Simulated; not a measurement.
# Grüneisen parameters and expansion of Li (Lithium, Im-3m)

Aim: how the vibrations of Lithium shift with volume, and the expansion that follows.

Program: an electronic-structure code. Level of theory: DFT PBE, scalar-relativistic, plane waves, PAW. Results are calculated unless marked as measured.

### 1. Set-up

Symmetry: Im-3m, No. 229, cubic system. Conventional cell: a = 3.509 Å, b = 3.509 Å, c = 3.509 Å, α = 90.00°, β = 90.00°, γ = 90.00°. Nearest to Li lie 8 Li at 3.04 Å.

### 2. A first coarse run

Before spending time, one coarse run tells the gap and the pressure of the starting cell.

File input.yaml:

```yaml
crystal:
  lattice:
    - [-1.75465, 1.75465, 1.75465]
    - [1.75465, -1.75465, 1.75465]
    - [1.75465, 1.75465, -1.75465]
  atoms:
    - { symbol: Li, position: [0.0, 0.0, 0.0] }
kpoints:
  mp_grid: { grid: [8, 8, 8] }
hamiltonian:
  xc: pbe
scf:
  occupations: { method: gaussian, width: 0.1 }
output:
  forces: true
  stress: true
  eigenvalues: true
```

The run is started by

```bash
$ dft run input.yaml --threads 4 --pin off --max-ram 8192MiB --backend cpu --events-out ev --progress --plain --runs-dir out
```

Numbers of over 12 decimals in the logs are rounded to 6 here.

The log of the run:

```text
Engine: dft, aarch64-unknown-linux-gnu
Pseudopotentials: kind: paw
Pseudopotential: Li, paw, valence charge 3, recommended cutoff 420 eV (normal), Li.paw
Functional definition: PBE
  parameter kappa = 0.804
  parameter beta = 0.066725
  exchange = pbe_x(kappa = kappa, mu = beta*pi^2/3)
  correlation = pbe_c(beta = beta)
Crystal: 1 atoms, lattice volume = 21.609 Å³
Basis set: ecut = 420 eV, 429 PW (Γ), exchange–correlation on 48×48×48 points (8 copies of the dense FFT grid, shifted against one another)
Bands: 6, of which v1, the nominal top of the filled ones, is band 2 counted from 1 (1 counted from 0)
Symmetry: 48 space group operations
Space group: Im-3m (ITA 229), of the structure as read, at distance tolerance 2.8e-5 Å
k-points: 29 of 512
Non-local potential: Li, projectors of the file, l = 0: 3, l = 1: 2, l = 2: 1
PAW form: soft (Blöchl's): semilocal exchange-correlation on the pseudo side does not see the compensation charge
PAW one-centre angular grid: Li, 110 points (default); XC on 64 Gauss nodes
Initial density: superposition of atomic densities (neutral atoms: chi_scale 0, normalization atom), corrected by the library's trained network
Initial wavefunctions: pseudopotential atomic-orbital guess
Functional: x = pbe(κ = 0.804, μ = 0.219515), c = pbe(β = 0.066725)
SCF iter   1: F=—  HF=-204.673717 eV  |F-HF|=—  |Δ(HF+E_count)|=         —  Δρ=1.85e-4  dr2=5.37e-6  ethr=1.77e-3  ⟨swp⟩=4.1  Hψ=1356  notcnv=0
preconditioner: auto → none  [insulator: Δε(μ)=0.133 eV  Ē_g=10.251 eV  σ=0.100 eV  W_gap=0.65  n_scr=0 (ndim 8)  ℏωp=8.0 eV  f_vac=0.000  D(μ)=1.06/eV (n_scr^D=12)  ε∞_Penn≈1.6]
SCF iter   2: F=—  HF=-204.673719 eV  |F-HF|=—  |Δ(HF+E_count)|=   2.22e-6  Δρ=9.67e-5  dr2=1.49e-6  ethr=1.79e-7  ⟨swp⟩=2.3  Hψ=448  notcnv=0
iter 3 did not close the SCF: its close was put off for the readings that it lacked (scf_convergence_deferred on its scf_iter line)
SCF iter   3: F=-204.673721 eV  HF=-204.673721 eV  |F-HF|=1.27e-8  |Δ(HF+E_count)|=   2.04e-6  Δρ=7.63e-6  dr2=8.66e-9  ethr=4.98e-8  ⟨swp⟩=2.0  Hψ=192  notcnv=0
iter 4 did not close the SCF: its close was put off for the readings that it lacked (scf_convergence_deferred on its scf_iter line)
SCF iter   4: F=-204.673721 eV  HF=-204.673721 eV  |F-HF|=1.30e-10  |Δ(HF+E_count)|=   1.09e-8  Δρ=9.42e-7  dr2=1.29e-10  ethr=2.89e-10  ⟨swp⟩=2.5  Hψ=205  notcnv=0
iter 5 did not close the SCF: its close was put off for the readings that it lacked (scf_convergence_deferred on its scf_iter line)
SCF iter   5: F=-204.673721 eV  HF=-204.673721 eV  |F-HF|=4.69e-12  |Δ(HF+E_count)|=  1.59e-10  Δρ=2.46e-7  dr2=6.86e-12  ethr=4.30e-12  ⟨swp⟩=2.0  Hψ=206  notcnv=0
SCF iter   6: F=-204.673721 eV  HF=-204.673721 eV  |F-HF|=1.14e-13  |Δ(HF+E_count)|=  5.54e-12  Δρ=6.37e-8  dr2=4.82e-13  ethr=1.00e-12  ⟨swp⟩=1.8  Hψ=558  notcnv=0
SCF 1 converged in 6 iterations: F = -204.673721 eV  dr2 = 4.82e-13
  greatest PAW one-centre occupation: 1.000 electrons in one spin orbital (limit 2), on the Li atom at site 0 (counted from 0), in its partial waves of l = 0
SCF converged after 6 iterations
Free energy (F): -204.673721 eV
Harris-Foulkes:  -204.673721 eV  (|F-HF|=1.14e-13)
Internal energy: -204.668398 eV  (E = F + TS)
E sigma→0 (E₀):  -204.671059 eV
Entropy (-TS):   -0.005323 eV (-5.323 meV/atom)
Fermi energy:    0.864585 eV
--- Per-component energies (eV) ---
  E_band       = -92.095031
  E_kinetic    = 21.001101
  E_local      = -134.098752  (includes V_loc(G=0)·N_el)
  E_nonlocal   = -33.272262
  E_hartree    = 39.868992
  E_xc         = -9.966723
  E_vxc        = -12.826260  (∫ρ·V_xc dr)
  E_paw        = -21.003170  (= ΣΔE_a)
  E_vpaw       = -12.636862  (= ΣTr[D̂ρ^β])
  E_aug_tail   = 0.000010  (compensation charges beyond the density's cutoff)
  E_ewald      = -67.197595
  E_smearing   = -0.005323  (= −TS)
  E_closure    = -0.000000  (closes the sum)
  Σ components = -204.673721   (vs F -204.673721, Δ=0.00e0)
--- Forces (eV/Å), atoms counted from 1 ---
  atom   1  Li     0.00000000     0.00000000    -0.00000000
  max |Σ_I F_I| component: 1.18e-32 eV/Å
--- Stress (GPa, compression-positive) ---
       -0.761036       0.000000      -0.000000
        0.000000      -0.761036       0.000000
        0.000000       0.000000      -0.761036
  P = ⅓ Tr σ = -0.7610 GPa (-7.610 kbar)
--- Band table (eV; the first three rows and the last of 29) ---
  k-point 0: bands = ["-45.8017", "-2.6641", "14.7742", "14.7742", "14.7742", "19.4129"]
  k-point 1: bands = ["-45.7995", "-2.3745", "12.9070", "13.6565", "14.3081", "17.3094"]
  k-point 2: bands = ["-45.7943", "-1.5068", "9.1364", "12.1091", "13.2931", "15.4371"]
  k-point 28: bands = ["-45.7764", "6.1207", "6.1207", "6.1207", "8.3208", "8.3208"]
```

Wall time 0.21 s (4 threads of Arm Neoverse V2, shared host); peak memory 0.23 GiB.

Reading the cycles: dr2 is the Hartree energy of the density residual (eV), the measure of convergence; HF is the Harris–Foulkes estimate of the energy, which meets the free energy F at convergence.

This step gave:

| Property | Result |
| --- | --- |
| pressure | -0.7610 GPa |
| volume per atom | 21.61 Å³ |
| gap on the k-mesh | 0 eV |

The start is under -0.76 GPa at this level and looks like a metal on this mesh.

### 3. Relaxation

The vibrations must be taken about the equilibrium of this functional, not about the starting cell, so the structure is relaxed.

input.yaml, the sections that differ from step 2:

```yaml
kpoints:
  mp_grid: { grid: [16, 16, 16] }
relax:
  adjacent_minimum: "off"
  f_tol: 0.005
  max_steps: 80
  cell: { stress_tol: 0.05 }
# crystal, hamiltonian, scf, output: as in step 2
```

The log of the run:

```text
[...]
Crystal: 1 atoms, lattice volume = 21.609 Å³
Basis set: ecut = 420 eV, 429 PW (Γ), exchange–correlation on 48×48×48 points (8 copies of the dense FFT grid, shifted against one another)
Bands: 6, of which v1, the nominal top of the filled ones, is band 2 counted from 1 (1 counted from 0)
Symmetry: 48 space group operations
[...]
k-points: 145 of 4096
[...]
SCF iter   1: F=—  HF=-204.684521 eV  |F-HF|=—  |Δ(HF+E_count)|=         —  Δρ=1.69e-4  dr2=4.78e-6  ethr=1.77e-3  ⟨swp⟩=4.1  Hψ=6780  notcnv=0
[...]
SCF iter   6: F=-204.684523 eV  HF=-204.684523 eV  |F-HF|=2.84e-14  |Δ(HF+E_count)|=  1.14e-13  Δρ=3.88e-9  dr2=1.87e-15  ethr=1.00e-12  ⟨swp⟩=1.8  Hψ=2702  notcnv=0
SCF 1 converged in 6 iterations: F = -204.684523 eV  dr2 = 1.87e-15
[...]
relax step   1: F+E_penalty+E_count = -204.68452334 eV  Δ(F+E_penalty+E_count) = +0.000e0 eV  max|allowed force component| = 0.000e0 eV/Å  Δτ_max = 0.0000 Å  P = -0.802 GPa  Ω = 21.609 Å³  (6 SCF iters, dr2 threshold 1.00e-7 eV, accepted)
Crystal: 1 atoms, lattice volume = 21.025 Å³
Basis set: ecut = 420 eV, 381 PW (Γ), exchange–correlation on 48×48×48 points (8 copies of the dense FFT grid, shifted against one another)
[...]
iter 1 solved again at ethr=1.51e-7 eV; its pass at ethr=3.10e-3 eV (dr2=4.54e-6 eV) is discarded
[...]
SCF iter   3: F=-204.686877 eV  HF=-204.686877 eV  |F-HF|=3.89e-11  |Δ(HF+E_count)|=   2.83e-6  Δρ=2.79e-6  dr2=5.29e-10  ethr=3.33e-9  ⟨swp⟩=1.8  Hψ=2538  notcnv=0
SCF 2 converged in 3 iterations: F = -204.686877 eV  dr2 = 5.29e-10
relax step   2: F+E_penalty+E_count = -204.68687680 eV  Δ(F+E_penalty+E_count) = -2.353e-3 eV  max|allowed force component| = 0.000e0 eV/Å  Δτ_max = 0.0000 Å  P = -0.482 GPa  Ω = 21.025 Å³  energy of the carried Pulay correction = +3.739e-6 eV  (3 SCF iters, dr2 threshold 1.00e-7 eV, accepted)
Crystal: 1 atoms, lattice volume = 20.205 Å³
[...]
SCF iter   3: F=-204.688049 eV  HF=-204.688049 eV  |F-HF|=3.73e-10  |Δ(HF+E_count)|=   6.17e-6  Δρ=4.34e-6  dr2=1.23e-9  ethr=3.33e-9  ⟨swp⟩=2.0  Hψ=2594  notcnv=0
SCF 3 converged in 3 iterations: F = -204.688049 eV  dr2 = 1.23e-9
relax step   3: F+E_penalty+E_count = -204.68804924 eV  Δ(F+E_penalty+E_count) = -1.172e-3 eV  max|allowed force component| = 0.000e0 eV/Å  Δτ_max = 0.0000 Å  P = +0.041 GPa  Ω = 20.205 Å³  energy of the carried Pulay correction = +9.172e-6 eV  (3 SCF iters, dr2 threshold 1.00e-7 eV, accepted)
Basis set: ecut = 420 eV, 381 PW (Γ), exchange–correlation on 40×40×40 points (8 copies of the dense FFT grid, shifted against one another)
[...]
SCF iter   3: F=-204.688036 eV  HF=-204.688036 eV  |F-HF|=1.38e-10  |Δ(HF+E_count)|=   2.57e-9  Δρ=5.96e-7  dr2=8.06e-12  ethr=1.00e-12  ⟨swp⟩=2.2  Hψ=2647  notcnv=0
SCF 4 converged in 3 iterations: F = -204.688036 eV  dr2 = 8.06e-12
relax step   4: F+E_penalty+E_count = -204.68803594 eV  Δ(F+E_penalty+E_count) = +1.330e-5 eV  max|allowed force component| = 0.000e0 eV/Å  Δτ_max = 0.0000 Å  P = +0.042 GPa  Ω = 20.205 Å³  stress off target by 4.20e-2 GPa  SCF on the basis re-selected at this cell (its energy is not comparable with the rows above)  (3 SCF iters)
basis re-selected at this cell: Δ(F+E_penalty+E_count) = +1.330e-5 eV, ΔP = +0.001 GPa vs the last step (what re-selecting the basis moved, of the pressure what is left beyond the Pulay correction that the steps carried, after the strain that the cell walked since its last selection, with what the two solves' SCF thresholds leave and, on support functions, any second-order correction that the steps lacked; it is no measure of the basis error at this ecutwfc). The dense FFT grid was sized anew with the basis: this SCF ran on 20×20×20 points, the steps before it on 24×24×24, so part of this shift can come from that change (see relax.cell in the input reference). [rest of the remark cut]
SCF converged after 3 iterations
Free energy (F): -204.688036 eV
[...]
Internal energy: -204.685165 eV  (E = F + TS)
E sigma→0 (E₀):  -204.686600 eV
Entropy (-TS):   -0.002871 eV (-2.871 meV/atom)
Fermi energy:    1.023076 eV
[...]
--- Stress (GPa, compression-positive) ---
        0.041994      -0.000000       0.000000
       -0.000000       0.041994      -0.000000
        0.000000      -0.000000       0.041994
  P = ⅓ Tr σ = 0.0420 GPa (0.420 kbar)
--- Band table (eV; the first three rows and the last of 145) ---
[...]
--- Relaxed structure (3 steps of the walk, 3 accepted, 1 SCFs on fresh bases) ---
  F+E_penalty+E_count = -204.68803594 eV   max|allowed force component| = 0.000e0 eV/Å   (the final SCF, on the basis selected at the relaxed cell)
  cell:  # Å, volume = 20.2053 Å³
    - [-1.715808, 1.715808, 1.715808]
    - [1.715808, -1.715808, 1.715808]
    - [1.715808, 1.715808, -1.715808]
  atoms:
    - { symbol: Li, position: [0.0, 0.0, 0.0] }
```

Run time: 1.4 s. Hardware: 4 threads; peak memory 0.27 GiB.

The steps of the relaxation:

| step | energy less that of the first step (eV) | largest force component (eV/Å) | pressure (GPa) | volume (Å³) |
| --- | --- | --- | --- | --- |
| 1 | 0.0000 | 0.0000 | -0.80 | 21.61 |
| 2 | -0.0024 | 0.0000 | -0.48 | 21.03 |
| 3 | -0.0035 | 0.0000 | 0.04 | 20.21 |
| 4* | -0.0035 | 0.0000 | 0.04 | 20.21 |

Relaxation steps marked * repeat the geometry before them on a plane-wave basis chosen anew for their cell, so energy and pressure can jump there.

| conventional cell, symmetrised | before | after | change |
| --- | --- | --- | --- |
| a (Å) | 3.509 | 3.432 | -2.2 % |
| b (Å) | 3.509 | 3.432 | -2.2 % |
| c (Å) | 3.509 | 3.432 | -2.2 % |
| volume (Å³/atom) | 21.61 | 20.21 | -6.5 % |

The relaxed structure:

```xyz
1
Lattice="-1.7158 1.7158 1.7158 1.7158 -1.7158 1.7158 1.7158 1.7158 -1.7158" Properties=species:S:1:pos:R:3 pbc="T T T"
Li    0.0000    0.0000    0.0000
```

Numbers from this step:

| Property | Result |
| --- | --- |
| pressure | 0.04199 GPa |
| volume per atom | 20.21 Å³ |

The relaxation ends with a pressure of 0.04 GPa.

### 4. Tight relaxation

The relaxation is repeated with tighter thresholds on force and stress, since phonons are sensitive to what is left; a change of mesh or smearing in the input moves the cell too.

input.yaml, the sections that differ from step 3:

```yaml
crystal:
  lattice:
    - [-1.7158075335, 1.7158075335, 1.7158075335]
    - [1.7158075335, -1.7158075335, 1.7158075335]
    - [1.7158075335, 1.7158075335, -1.7158075335]
  atoms:
    - { symbol: Li, position: [0.0, 0.0, 0.0] }
scf:
  occupations: { method: methfessel_paxton, width: 0.15 }
relax:
  adjacent_minimum: "off"
  f_tol: 0.001
  max_steps: 60
  cell: { stress_tol: 0.01 }
# kpoints, hamiltonian, output: as in step 3
```

The log of the run:

```text
[...]
Crystal: 1 atoms, lattice volume = 20.205 Å³
Basis set: ecut = 420 eV, 381 PW (Γ), exchange–correlation on 40×40×40 points (8 copies of the dense FFT grid, shifted against one another)
Bands: 6, of which v1, the nominal top of the filled ones, is band 2 counted from 1 (1 counted from 0)
Symmetry: 48 space group operations
[...]
k-points: 145 of 4096
[...]
-0.000000       0.000000      -0.000367
  P = ⅓ Tr σ = -0.0004 GPa (-0.004 kbar)
--- Band table (eV; the first three rows and the last of 145) ---
[...]
--- Relaxed structure (3 steps of the walk, 3 accepted, 1 SCFs on fresh bases) ---
[...]
cell:  # Å, volume = 20.2659 Å³
    - [-1.717521, 1.717521, 1.717521]
    - [1.717521, -1.717521, 1.717521]
    - [1.717521, 1.717521, -1.717521]
  atoms:
    - { symbol: Li, position: [0.0, 0.0, 0.0] }
[key lines of the parts left out:]
SCF converged after 4 iterations
Free energy (F): -204.686879 eV
Fermi energy:    1.012334 eV
```

Elapsed: 1.4 s, on 4 threads; peak memory 0.27 GiB; 4.5 s of CPU time.

Little changed from the start: no atom moved by 0.005 Å and no cell edge by 0.1 %.

Numbers from this step:

```yaml
pressure: -3.67e-4 GPa
volume_per_atom: 20.27 Å³
```

The residual pressure is -3.7e-4 GPa, small enough for phonons.

[end of part 1 of 3]

[Logs are printed without paths, hosts, clocks, repeated set-up lines and the standing remarks that a program may print on its own settings, such as how far it seeks lower states.]

[Hosts, paths, dates, database ids (printed as entryN), source tags and the programs' standing remarks are cut or masked in the printed files.]

[A step with changed settings may run another functional than the one named; its input shows which.]

[Of the runs on displaced cells, only some may be shown.]
